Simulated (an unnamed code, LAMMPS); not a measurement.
**A faulty run on liquid K(F,Br) at 1400 K (108 atoms)**

Program: the unnamed code. The cell: 54 K, 38 F and 16 Br.

File input.yaml:

```yaml
crystal:
  lattice:
    - [15.7697, 0.0, 0.0]
    - [0.0, 15.7697, 0.0]
    - [0.0, 0.0, 15.7697]
  atoms:
    - { symbol: K, position: [0.81421, 0.54628, 0.63249] }
    - { symbol: K, position: [0.52001, 0.70882, 0.4903] }
    - { symbol: K, position: [0.64889, 0.43475, 0.85382] }
    - { symbol: K, position: [0.23952, 0.29936, 0.5027] }
    - { symbol: K, position: [0.85987, 0.38767, 0.93229] }
    - { symbol: K, position: [0.54279, 0.96942, 0.30686] }
    - { symbol: K, position: [0.07338, 0.48229, 0.8372] }
    - { symbol: K, position: [0.80401, 0.1481, 0.99319] }
    - { symbol: K, position: [0.64808, 0.89725, 0.07125] }
    - { symbol: K, position: [0.30251, 0.88941, 0.82106] }
    - { symbol: K, position: [0.97407, 0.89737, 0.66434] }
    - { symbol: K, position: [0.39093, 0.81266, 0.03415] }
    - { symbol: K, position: [0.50084, 0.99769, 0.83261] }
    - { symbol: K, position: [0.57892, 0.12851, 0.58145] }
    - { symbol: K, position: [0.34954, 0.57061, 0.96322] }
    - { symbol: K, position: [0.44526, 0.32668, 0.63328] }
    - { symbol: K, position: [0.20795, 0.11291, 0.28396] }
    - { symbol: K, position: [0.17037, 0.72158, 0.98312] }
    [... 84 atom lines left out ...]
    - { symbol: Br, position: [0.55972, 0.79918, 0.92035] }
    - { symbol: Br, position: [0.89306, 0.69748, 0.50992] }
    - { symbol: Br, position: [0.40946, 0.7993, 0.65432] }
    - { symbol: Br, position: [0.76109, 0.62284, 0.88763] }
    - { symbol: Br, position: [0.56409, 0.51893, 0.64762] }
    - { symbol: Br, position: [0.28791, 0.38263, 0.7598] }
kpoints:
  mp_grid: { grid: [1, 1, 1] }
hamiltonian:
  xc: pbe
scf:
  occupations: { method: fermi_dirac, width: 2.0 }
  max_iter: 80
output:
  forces: true
```

Launch:

```
$ dft run input.yaml --threads 8 --pin off --max-ram 15872MiB --backend cpu --events-out ev --progress --plain --runs-dir out
```

Numbers of over 12 decimals in the logs are rounded to 6 here.

The log of the run:

```text
band count auto-derived: 2002 (N_el = 864.0; filled up to band 432; 540 by the electrons, moments and atoms)
Engine: dft, x86_64-unknown-linux-gnu
Pseudopotentials: kind: paw
Pseudopotential: K, paw, valence charge 9, recommended cutoff 420 eV (normal), K.paw
Pseudopotential: F, paw, valence charge 7, recommended cutoff 420 eV (normal), F.paw
Pseudopotential: Br, paw, valence charge 7, recommended cutoff 420 eV (normal), Br.paw
[... 5 lines on functional and potentials left out ...]
Crystal: 108 atoms, lattice volume = 3921.663 Å³
Basis set: ecut = 420 eV, 76813 PW (Γ), exchange–correlation on 216×216×216 points (8 copies of the dense FFT grid, shifted against one another)
Bands: 2002, of which v1, the nominal top of the filled ones, is band 432 counted from 1 (431 counted from 0)
Symmetry: 1 space group operations
Space group: P1 (ITA 1), of the structure as read, at distance tolerance 1.6e-4 Å
k-points: 1
[... 7 lines on functional and potentials left out ...]
Initial density: superposition of atomic densities (neutral atoms: chi_scale 0, normalization atom), corrected by the library's trained network
Initial wavefunctions: pseudopotential atomic-orbital guess
Functional: x = pbe(κ = 0.804, μ = 0.219515), c = pbe(β = 0.066725)
SCF iter   1: F=—  HF=-158644.714061 eV  |F-HF|=—  |Δ(HF+E_count)|=         —  Δρ=6.26e-2  dr2=3.06e2  ethr=1.77e-3  ⟨swp⟩=9.0  Hψ=13906  notcnv=0
preconditioner: auto → LDOS  [metal: Δε(μ)=2.581 eV  Ē_g=25.125 eV  σ=2.000 eV  W_gap=0.30  n_scr=618 (ndim 8)  ℏωp=15.5 eV  f_vac=0.317  D(μ)=44.56/eV (n_scr^D=178)  β→1.0]
SCF iter   2: F=—  HF=-158596.151246 eV  |F-HF|=—  |Δ(HF+E_count)|=    4.86e1  Δρ=1.20e-2  dr2=9.89e0  ethr=1.77e-3  ⟨swp⟩=2.0  Hψ=2723  notcnv=0
SCF iter   3: F=—  HF=-158596.168661 eV  |F-HF|=—  |Δ(HF+E_count)|=   1.74e-2  Δρ=1.06e-2  dr2=3.04e0  ethr=1.14e-3  ⟨swp⟩=2.0  Hψ=2333  notcnv=0
SCF iter   4: F=—  HF=-158595.557028 eV  |F-HF|=—  |Δ(HF+E_count)|=   6.12e-1  Δρ=1.08e-3  dr2=1.13e-1  ethr=3.52e-4  ⟨swp⟩=2.0  Hψ=2394  notcnv=0
SCF iter   5: F=—  HF=-158595.546442 eV  |F-HF|=—  |Δ(HF+E_count)|=   1.06e-2  Δρ=4.09e-4  dr2=8.17e-3  ethr=1.31e-5  ⟨swp⟩=1.0  Hψ=2002  notcnv=0
SCF iter   6: F=—  HF=-158595.544364 eV  |F-HF|=—  |Δ(HF+E_count)|=   2.08e-3  Δρ=1.01e-4  dr2=7.69e-4  ethr=9.46e-7  ⟨swp⟩=1.0  Hψ=2002  notcnv=0
SCF iter   7: F=—  HF=-158595.549565 eV  |F-HF|=—  |Δ(HF+E_count)|=   5.20e-3  Δρ=2.24e-5  dr2=4.63e-5  ethr=8.90e-8  ⟨swp⟩=2.0  Hψ=2013  notcnv=0
SCF iter   8: F=—  HF=-158595.549570 eV  |F-HF|=—  |Δ(HF+E_count)|=   5.60e-6  Δρ=5.42e-6  dr2=2.62e-6  ethr=5.36e-9  ⟨swp⟩=2.0  Hψ=3290  notcnv=0
SCF iter   9: F=-158595.549571 eV  HF=-158595.549571 eV  |F-HF|=2.04e-7  |Δ(HF+E_count)|=   6.17e-7  Δρ=2.60e-6  dr2=2.81e-7  ethr=1.16e-10  ⟨swp⟩=3.0  Hψ=2930  notcnv=0
SCF 1 converged in 9 iterations: F = -158595.549571 eV  dr2 = 2.81e-7
[...]
SCF converged after 9 iterations
Free energy (F): -158595.549571 eV
Harris-Foulkes:  -158595.549571 eV  (|F-HF|=2.04e-7)
Internal energy: -158109.735575 eV  (E = F + TS)
E sigma→0 (E₀):  -158352.642573 eV
Entropy (-TS):   -485.813995 eV (-4498.278 meV/atom)
Fermi energy:    1.101838 eV
--- Per-component energies (eV) ---
  E_band       = -9700.169403
  E_kinetic    = 23708.773144
  E_local      = -83127.803957  (includes V_loc(G=0)·N_el)
  E_nonlocal   = 4641.348074
  E_hartree    = 31812.979746
  E_xc         = -14470.753462
  E_vxc        = -14323.172434  (∫ρ·V_xc dr)
  E_paw        = -85760.551150  (= ΣΔE_a)
  E_vpaw       = -4225.339246  (= ΣTr[D̂ρ^β])
  E_aug_tail   = 0.076662  (compensation charges beyond the density's cutoff)
  E_ewald      = -34913.804632
  E_smearing   = -485.813995  (= −TS)
  E_closure    = -0.000000  (closes the sum)
  Σ components = -158595.549571   (vs F -158595.549571, Δ=0.00e0)
--- Forces (eV/Å), atoms counted from 1 ---
  atom   1  K      0.03371494     0.00377040     0.14719597
  atom   2  K      0.19932783     0.13255731    -0.08799052
  atom   3  K     -0.27357341     0.05385795    -0.05479932
  atom   4  K     -0.42868108     0.32099707     0.05578178
  atom   5  K     -0.50557206     0.23941580     0.40165282
  atom   6  K     -0.19014823    -0.06778131    -0.00213023
  atom   7  K      0.16994597     0.16792525    -0.30401551
  atom   8  K      0.08977972    -0.01957502     0.61241262
  atom   9  K      0.23184110     0.05367185     0.37052104
  atom  10  K     -0.03506871    -0.27613863    -0.15106166
  atom  11  K      0.26084219     0.15076945    -0.09305336
  atom  12  K      0.00482338     0.00103044    -0.26296165
  atom  13  K      0.06910920     0.14318446    -0.16774783
  atom  14  K     -0.22900787    -0.23376410     0.15708525
[...]
atom 107  Br     0.03379663    -0.12602609    -0.15562746
  atom 108  Br    -0.19465364     0.62666300     0.04569900
  max |Σ_I F_I| component: 4.21e-4 eV/Å
```

Elapsed: 2.2 min, on 8 threads of Intel Xeon Platinum 8259CL at 2.50GHz (Skylake/Cascade Lake), shared host; peak memory 13 GiB.

Against a sound run (Kohn-Sham DFT, PBE, PAW (set soft_2), plane waves):

* r.m.s. difference of force components: 265.3 meV/Å
* longest difference of force vectors: 916.9 meV/Å
* force difference over r.m.s. force: 88.3 %

Q: Name the fault and the fix.

A smearing of electronvolts: scf.occupations.width = 2.0.

The fix is to set scf.occupations.width back to 0.121.

The run converged all the same, so the exit status doesn't show the fault.

[Logs are printed without paths, hosts, clocks, repeated set-up lines and the standing remarks that a program may print on its own settings, such as how far it seeks lower states.]

[Hosts, paths, dates, database ids (printed as entryN), source tags and the programs' standing remarks are cut or masked in the printed files.]
